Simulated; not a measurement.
# Calculated records

## Relaxing random wurtzite alloy of AlN and GaN (72 atoms)

The cell holds 72 atoms: 32 Ga, 36 N and 4 Al. Cell: a = 9.541 Å, b = 9.541 Å, c = 10.325 Å, α = 90.0°, β = 90.0°, γ = 120.0°. It derives from AlN (wurtzite) and GaN, repeated 3×3×2. wurtzite AlN, 3 x 3 x 2 conventional cells, 32 of 36 Al sites given to Ga at random (x = 0.889), lattice by Vegard's rule (a = 3.18 A, c = 5.162 A), displaced by a Gaussian of 0.02 A; then relaxed.

| Property | Result |
| --- | --- |
| method | Kohn-Sham DFT, PBE, PAW (set soft_1), plane waves |
| program | unnamed code |
| settings of one run | cutoff 420 eV, 1×1×1 k-mesh, fixed occupations, threads 4, repeats 1×1×1, PAW set soft 1 |
| cost | 3 runs, 46 s in all on 4 threads of Arm Neoverse V2, shared host (the runs of this entry) |
| notes | One k-point samples the zone, so gaps and level spacings can miss the band edges. The host structure and its lattice constant were typed by rule, without a check against the phase diagram. |
| energy change in the relaxation | -15.44 meV/atom |
| r.m.s. displacement | 0.0435 Å |
| largest displacement | 0.0781 Å |
| free energy per atom | -1903.6795 eV/atom |
| density | 5.8 g/cm³ |
| pressure | 5.447 GPa |
| r.m.s. force component | 0.0104 eV/Å |
| spacing of highest filled and lowest empty level | 2.115 eV |
| wall time of the 3 DFT runs | 46 s |

Relaxation lowers the energy by 15.4 meV/atom and moves atoms by 0.043 Å r.m.s.; the r.m.s. force component goes from 0.47 to 0.010 eV/Å. By the final cutoffs no bond was broken or made. From the first step to the last the energy fell by 1.112 eV, and the largest move was 0.08 Å (N42, with 1 other atom within 2 % of it).

[Hosts, paths, dates, database ids (printed as entryN), source tags and the programs' standing remarks are cut or masked in the printed files.]
